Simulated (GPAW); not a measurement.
Computed results, one entry a study.

```
! title: In2STe monolayer in an electric field
! method: GPAW, PAW setups; slab in vacuum (and 2 further levels or steps)
! program: GPAW 26.7.0
! settings of one run: mode pw, cutoff 400 eV, PBE, k mesh (9, 9), fermi-dirac smearing, smearing width 0.05 eV, nbands 160, dipole on, probe 6.8 Å, vac 9 Å
! cost: 10 runs, 31 min in all on 1 thread of Arm Neoverse V2, shared host (the runs of this entry)
! notes: The levels nearest the Fermi level on the mesh lie 0.898 eV apart, so the slab is gapped there: the smearing puts the Fermi level inside the gap, and from either face the ionisation energy is the work function plus 0.47 eV. Both are Kohn-Sham levels on the mesh, and semilocal gaps are too small, so the affinity tends to come out too large and the ionisation energy too small. The relaxation of atoms and cell ran in a fully periodic cell without the dipole layer, so the atoms of this polar layer felt a small spurious field. The layer’s cell and atoms come from the relaxation; spin-orbit coupling and temperature are left out.
! work function, upper and lower face (Fermi level placed in the gap by the smearing): 5.266 and 4.757 eV
! ionisation energy from the upper face (highest filled level on the mesh): 5.73 eV
! electron affinity from the upper face (lowest empty Kohn-Sham level on the mesh): 4.84 eV
! dipole along the normal: -0.0421 e Å
! induced dipole per field: 0.605 e Å per V/Å
! out-of-plane polarisability per area, α/(ε0 A): 7.35 Å
CELL_PARAMETERS angstrom
4.14596 0.00000 0.00000
-2.07298 3.59050 0.00000
0.00000 0.00000 23.35410
ATOMIC_POSITIONS crystal
Te 0.33333 0.66667 0.38537
In 0.00000 0.00000 0.44950
In 0.00000 0.00000 0.57006
S 0.33333 0.66667 0.61463
```

[Logs are printed without paths, hosts, clocks, repeated set-up lines and the standing remarks that a program may print on its own settings, such as how far it seeks lower states.]

[Hosts, paths, dates, database ids (printed as entryN), source tags and the programs' standing remarks are cut or masked in the printed files.]
